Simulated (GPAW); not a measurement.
# Dielectric function and optical constants of AgI

Aim: the dielectric function of AgI, and the optical constants that follow from it. The cell comes from an older database entry, whose edges can differ from later determinations, mostly by under a per cent.

Program: GPAW 26.7.0. Level of theory: DFT, PBE, plane-wave PAW (GPAW data sets), scalar-relativistic, RPA, optical limit. Results are calculated unless marked as measured.

The database entry behind the starting cell differs from later determinations by our own check (about 0.3 % short), so it need not match the best structure at ambient conditions.

**1. The structure**

Symmetry: F-43m, No. 216, cubic system. The conventional cell has a = 6.473 Å, b = 6.473 Å, c = 6.473 Å, α = 90.00°, β = 90.00°, γ = 90.00°. Nearest to I lie 4 Ag at 2.80 Å. Nearest to Ag lie 4 I at 2.80 Å. Farther neighbours and most contacts between anions are not listed.

As a file:

```
I Ag
1.0
     0.00000    3.23650    3.23650
     3.23650    0.00000    3.23650
     3.23650    3.23650    0.00000
I Ag
1 1
Cartesian
  4.8548 4.8548 4.8548
  0.0000 0.0000 0.0000
```

**2. Ground state**

First the ground state: is it a metal or has it a gap?

This step: DFT, PBE, plane-wave PAW (GPAW data sets), scalar-relativistic, ground state (GPAW 26.7.0).

gs.py reads:

```python
from ase import Atoms
from ase.dft.bandgap import bandgap
from gpaw import GPAW, PW, FermiDirac

atoms = Atoms(['I', 'Ag'],
              cell=[[0.000000000000, 3.236500000000, 3.236500000000],
                    [3.236500000000, 0.000000000000, 3.236500000000],
                    [3.236500000000, 3.236500000000, 0.000000000000]],
              scaled_positions=[[0.750000000000, 0.750000000000, 0.750000000000],
                                [0.000000000000, 0.000000000000, 0.000000000000]],
              pbc=[True, True, True])
atoms.calc = GPAW(mode=PW(500), xc='PBE', kpts={'size': (6, 6, 6), 'gamma': True},
                  occupations=FermiDirac(0.05), maxiter=150, txt='gs.txt')
print('energy (eV)', atoms.get_potential_energy())
print('Fermi level (eV)', atoms.calc.get_fermi_level())
print('valence electrons', atoms.calc.get_number_of_electrons())
print('gap (eV)', bandgap(atoms.calc, output=None)[0])
print('direct gap (eV)', bandgap(atoms.calc, direct=True, output=None)[0])
atoms.calc.write('gs.gpw')
```

Launch:

```sh
$ OMP_NUM_THREADS=1 python gs.py
```

Numbers of over 12 decimals in the logs are rounded to 6 here.

The program printed:

```text
__  _  _
 | _ |_)|_||  |
 |__||  | ||/\| - 26.7.0

Versions:
  Python: 3.12.14
  ASE:    3.29.0
  Numpy:  2.5.5
  Scipy:  1.18.1
  Libxc:  7.0.0

Input parameters:
  mode=PW(ecut=500.0),
  kpts=MonkhorstPack(size=(6, 6, 6), gamma=True),
  maxiter=150,
  occupations=Occupations(name='fermi-dirac', width=0.05, fixmagmom=False),
  xc=XC(name='PBE')

Diagonalizing LCAO Hamiltonian
Converting LCAO to pw mode

                      I

       Ag

Atoms  # Å, Bohr magnetons
|   | symbol |        x |        y |        z |    initial magnetic moments |
| 0 |      I | 4.854750 | 4.854750 | 4.854750 | ( 0.0000,  0.0000,  0.0000) |
| 1 |     Ag | 0.000000 | 0.000000 | 0.000000 | ( 0.0000,  0.0000,  0.0000) |

Unit cell  # Å
| periodic |        x |        y |        z |  lengths |    angles |
|      yes | 0.000000 | 3.236500 | 3.236500 | 4.577102 | 60.000000 |
|      yes | 3.236500 | 0.000000 | 3.236500 | 4.577102 | 60.000000 |
|      yes | 3.236500 | 3.236500 | 0.000000 | 4.577102 | 60.000000 |

Number of symmetries: 24
Symmetry operations  # r_c * U_cc + t_c -> r_c
|    | kind |            matrix            |
|  0 |  E   |  1, 0, 0,  0, 1, 0,  0, 0, 1 |
|  1 |  σ   |  1, 0, 0,  0, 0, 1,  0, 1, 0 |
|  2 |  σ   |  1, 0,-1,  0, 1,-1,  0, 0,-1 |
|  3 |  C3  |  1, 0,-1,  0, 0,-1,  0, 1,-1 |
|  4 |  C3  |  1,-1, 0,  0,-1, 1,  0,-1, 0 |
|  5 |  σ   |  1,-1, 0,  0,-1, 0,  0,-1, 1 |
|  6 |  σ   |  0, 1, 0,  1, 0, 0,  0, 0, 1 |
|  7 |  C3  |  0, 1, 0,  0, 0, 1,  1, 0, 0 |
|  8 |  C2  |  0, 1,-1,  1, 0,-1,  0, 0,-1 |
|  9 |  S4  |  0, 1,-1,  0, 0,-1,  1, 0,-1 |
| 10 |  C3  |  0, 0, 1,  1, 0, 0,  0, 1, 0 |
| 11 |  σ   |  0, 0, 1,  0, 1, 0,  1, 0, 0 |
| 12 |  S4  |  0, 0,-1,  1, 0,-1,  0, 1,-1 |
| 13 |  C3  |  0, 0,-1,  0, 1,-1,  1, 0,-1 |
| 14 |  S4  |  0,-1, 1,  1,-1, 0,  0,-1, 0 |
| 15 |  C2  |  0,-1, 1,  0,-1, 0,  1,-1, 0 |
| 16 |  C3  |  0,-1, 0,  1,-1, 0,  0,-1, 1 |
| 17 |  S4  |  0,-1, 0,  0,-1, 1,  1,-1, 0 |
| 18 |  S4  | -1, 1, 0, -1, 0, 1, -1, 0, 0 |
| 19 |  C3  | -1, 1, 0, -1, 0, 0, -1, 0, 1 |
| 20 |  C3  | -1, 0, 1, -1, 1, 0, -1, 0, 0 |
| 21 |  S4  | -1, 0, 1, -1, 0, 0, -1, 1, 0 |
| 22 |  σ   | -1, 0, 0, -1, 1, 0, -1, 0, 1 |
| 23 |  C2  | -1, 0, 0, -1, 0, 1, -1, 1, 0 |

BZ-sampling:
  Number of BZ points: 216
  Number of IBZ points: 16

  Monkhorst-Pack size: [6, 6, 6]
  Monkhorst-Pack shift: [0.083333, 0.083333, 0.083333]

K-points  # in reciprocal-cell coordinates
|     |                                coordinates |     weight |
|   0 | (  0.00000000,   0.00000000,   0.00000000) | 0.00462963 |
|   1 | (  0.16666667,   0.16666667,   0.00000000) | 0.02777778 |
|   2 | (  0.16666667,   0.16666667,   0.16666667) | 0.03703704 |
|   3 | (  0.33333333,   0.16666667,   0.16666667) | 0.05555556 |
|   4 | (  0.33333333,   0.33333333,  -0.33333333) | 0.05555556 |
|   5 | (  0.33333333,   0.33333333,   0.00000000) | 0.02777778 |
|   6 | (  0.33333333,   0.33333333,   0.16666667) | 0.11111111 |
|   7 | (  0.33333333,   0.33333333,   0.33333333) | 0.03703704 |
|   8 | (  0.50000000,   0.33333333,  -0.33333333) | 0.11111111 |
|   9 | (  0.50000000,   0.33333333,  -0.16666667) | 0.05555556 |
| ... |                                            |            |
|  15 | (  0.50000000,   0.50000000,   0.50000000) | 0.01851852 |

Plane wave coefficients: 1759
Cutoff: 500.0 eV

Spin-components: 1 (collinear spins)
Bands:           16
Projectors:      11
Spin-degeneracy: 2
Datatype:        complex128

Parallelization:
  kpt:    1
  domain: 1
  band:   1

Density:
  Valence electrons: 24.0
  Components: 1
  Grid points: [24 24 24]
  Charge: 0.0  # |e|

Potential:
  Grid points: [24 24 24]

species:
  I:
    name:    Iodine
    id:
    Z:       53.0
    valence: 7
    core:    46
    charge:  0.0  # [|e|]
    compensation charges:
      type: gauss
      rc: 0.37  # [Å]
      lmax: 2
    cutoffs:
      filter: 2.06  # [Å]
      core: 2.90  # [Å]
    projectors
    | kind |    occ | energy [eV] | rcut [Å] |
    |   5s |  2.000 |     -17.382 |    1.164 |
    |   5p |  5.000 |      -7.088 |    1.164 |
    |    s |        |       9.829 |    1.164 |
    |    p |        |      20.123 |    1.164 |
    |    d |        |       0.000 |    1.164 |

    Using partial waves for I as LCAO basis

  Ag:
    name:    Silver
    id:
    Z:       47.0
    valence: 17
    core:    30
    charge:  0.0  # [|e|]
    compensation charges:
      type: gauss
      rc: 0.40  # [Å]
      lmax: 2
    cutoffs:
      filter: 2.35  # [Å]
      core: 2.19  # [Å]
    projectors
    | kind |    occ | energy [eV] | rcut [Å] |
    |   5s |  1.000 |      -4.401 |    1.286 |
    |   4p |  6.000 |     -58.577 |    1.328 |
    |   5p |  0.000 |      -0.738 |    1.328 |
    |   4d | 10.000 |      -7.446 |    1.180 |
    |    s |        |      22.811 |    1.286 |
    |    d |        |      19.766 |    1.180 |

    Using partial waves for Ag as LCAO basis

Reference energy: -338138.622020  # eV

eigensolver:
  PPCG
  Converge bands: occupied
  niter=2

density mixing:
  MSR1-Mixer
  Pratt-step length: 0.05
  Maximum mixing coefficient: 0.75
  Old densities: 10
  SVD Regularization: 0.005
  Good broyden scale: 1.0
  Trust region scale: 1.0
  Backstep threshold: 4.0
  History deletion threshold: 6.0
  Fourier metric: weight=20.0, sigma=0.015

occupation numbers:
  Fermi-Dirac:
    width: 0.0500  # eV

poisson solver:
  ecut: 4000.0  # eV

xc functional:
  name: PBE with 2 nearest neighbor stencil

convergence criteria:
- Maximum [total energy] change in last 3 cyles: 0.0005 eV / valence electron
- Maximum integral of absolute [dens]ity change: 0.0001 electrons / valence electron
- Maximum integral of absolute [eigenst]ate change: 4e-08 eV^2 / valence electron
maximum number of iterations: 150

SCF iterations
|iter     |      energy | eigst |  dens |
|iter:   1||   -4.919478 | -0.55 |       |
|iter:   2||   -4.901367 | -2.71 | -1.61 |
|iter:   3||   -4.849119 | -1.97 | -1.65 |
|iter:   4||   -4.847434 | -3.21 | -2.00 |
|iter:   5||   -4.847495c| -4.00 | -2.34 |
|iter:   6||   -4.847514c| -5.73 | -3.34 |
|iter:   7||   -4.847518c| -6.79 | -3.74 |
|iter:   8||   -4.847518c| -7.53c| -4.85c|

Converged in 8 steps
SCF loop duration: 5.427 s (0.678 s/step)
Energy contributions relative to reference atoms: (reference = -338138.622020)

Energy contributions:
  Kinetic:          10.254138
  Coulomb:         -10.044694
  Zero:              0.078703
  External:          0.000000
  Xc:               -5.135664
  Entropy:          -0.000000
  Spinorbit:         0.000000
  ----------------------------
  Free energy:      -4.847518
  Extrapolated:     -4.847518

dipole moment: (-15.058898, -15.058898, -15.058898)  # |e|*Ang

Fermi level: 3.856
Eigenvalues  # (at kpt = [0.000, 0.000, 0.000])
| band index |      eig [eV] | occ [0-2] |
|          0 |       -50.960 |     2.000 |
|        ... |               |           |
|          4 |        -1.122 |     2.000 |
|          5 |        -1.122 |     2.000 |
|          6 |        -1.122 |     2.000 |
|          7 |         0.057 |     2.000 |
|          8 |         0.057 |     2.000 |
|          9 |         3.157 |     2.000 |
|         10 |         3.157 |     2.000 |
|         11 |         3.157 |     2.000 |
|         12 |         4.494 |     0.000 |
|         13 |         8.895 |     0.000 |
|         14 |         8.895 |     0.000 |
|         15 |         8.895 |     0.000 |

Gap: 1.337 eV
Transition (v -> c):
  (s=0, k=0, n=11, [0.00, 0.00, 0.00]) -> (s=0, k=0, n=12, [0.00, 0.00, 0.00])
No difference between direct/indirect transitions

--- standard output ---
energy (eV) -4.847518
Fermi level (eV) 3.855531
valence electrons 24.0
gap (eV) 1.337191
direct gap (eV) 1.337191
```

It took 6.8 s on 1 thread of Arm Neoverse V2, shared host; peak memory 0.15 GiB.

This step gave:

```
energy                 : -4.848 eV
Fermi energy           : 3.856 eV
gap on the k-mesh      : 1.337 eV
direct gap on the mesh : 1.337 eV
electrons              : 24
```

There is a gap, 1.34 eV on this mesh (points off the mesh can give less), so no carriers' term is needed.

**3. Bands for the response**

The response needs many more empty bands than the density does.

This step: DFT, PBE, plane-wave PAW (GPAW data sets), scalar-relativistic, bands at fixed density (GPAW 26.7.0).

nscf.py reads:

```python
from ase.dft.bandgap import bandgap
from gpaw import GPAW, FermiDirac

calc = GPAW('gs.gpw').fixed_density(kpts={'size': (9, 9, 9), 'gamma': True}, nbands=52, convergence={'bands': 46},
                                    occupations=FermiDirac(0.001), txt='nscf.txt')
print('gap (eV)', bandgap(calc, output=None)[0])
print('direct gap (eV)', bandgap(calc, direct=True, output=None)[0])
print('top band over the Fermi level (eV)', min(calc.get_eigenvalues(kpt=k)[45] for k in range(len(calc.get_ibz_k_points()))) - calc.get_fermi_level())
calc.write('full.gpw', mode='all')
```

Launch:

```sh
$ OMP_NUM_THREADS=1 python nscf.py
```

The program printed:

```text
Diagonalizing LCAO Hamiltonian
Converting LCAO to pw mode
convergence criteria:
- Maximum integral of absolute [eigenst]ate change: 4e-08 eV^2 / valence electron
maximum number of iterations: 150

SCF iterations
|iter     |      energy | eigst |  dens |
|iter:   1||             | +3.63 |       |
|iter:   2||             | +2.24 |       |
|iter:   3||             | +1.19 |       |
|iter:   4||             | -0.14 |       |
|iter:   5||             | -1.25 |       |
|iter:   6||             | -2.28 |       |
|iter:   7||             | -3.13 |       |
|iter:   8||             | -4.08 |       |
|iter:   9||             | -4.88 |       |
|iter:  10||             | -5.82 |       |
|iter:  11||             | -6.52 |       |
|iter:  12||             | -7.30 |       |
|iter:  13||             | -7.85c|       |
SCF steps: 13
  __  _  _
 | _ |_)|_||  |
 |__||  | ||/\| - 26.7.0

Versions:
  Python: 3.12.14
  ASE:    3.29.0
  Numpy:  2.5.5
  Scipy:  1.18.1
  Libxc:  7.0.0

Input parameters:
  mode=PW(ecut=500.0),
  convergence={'bands': 46},
  gpts=array([24, 24, 24]),
  kpts=MonkhorstPack(size=(9, 9, 9), gamma=True),
  maxiter=150,
  nbands=52,
  occupations=Occupations(name='fermi-dirac', width=0.001, fixmagmom=False),
  parallel={},
  xc=XC(name='PBE')

--- standard output ---
gap (eV) 1.337191
direct gap (eV) 1.337191
top band over the Fermi level (eV) 31.571034
```

Run time: 59 s. Hardware: 1 thread; peak memory 0.21 GiB.

(Part 1 of 2 ends here.)

[Machine, clock and banner lines and Python warnings are left out of the logs.]

[Logs are printed without paths, hosts, clocks, repeated set-up lines and the standing remarks that a program may print on its own settings, such as how far it seeks lower states.]

[Hosts, paths, dates, database ids (printed as entryN), source tags and the programs' standing remarks are cut or masked in the printed files.]
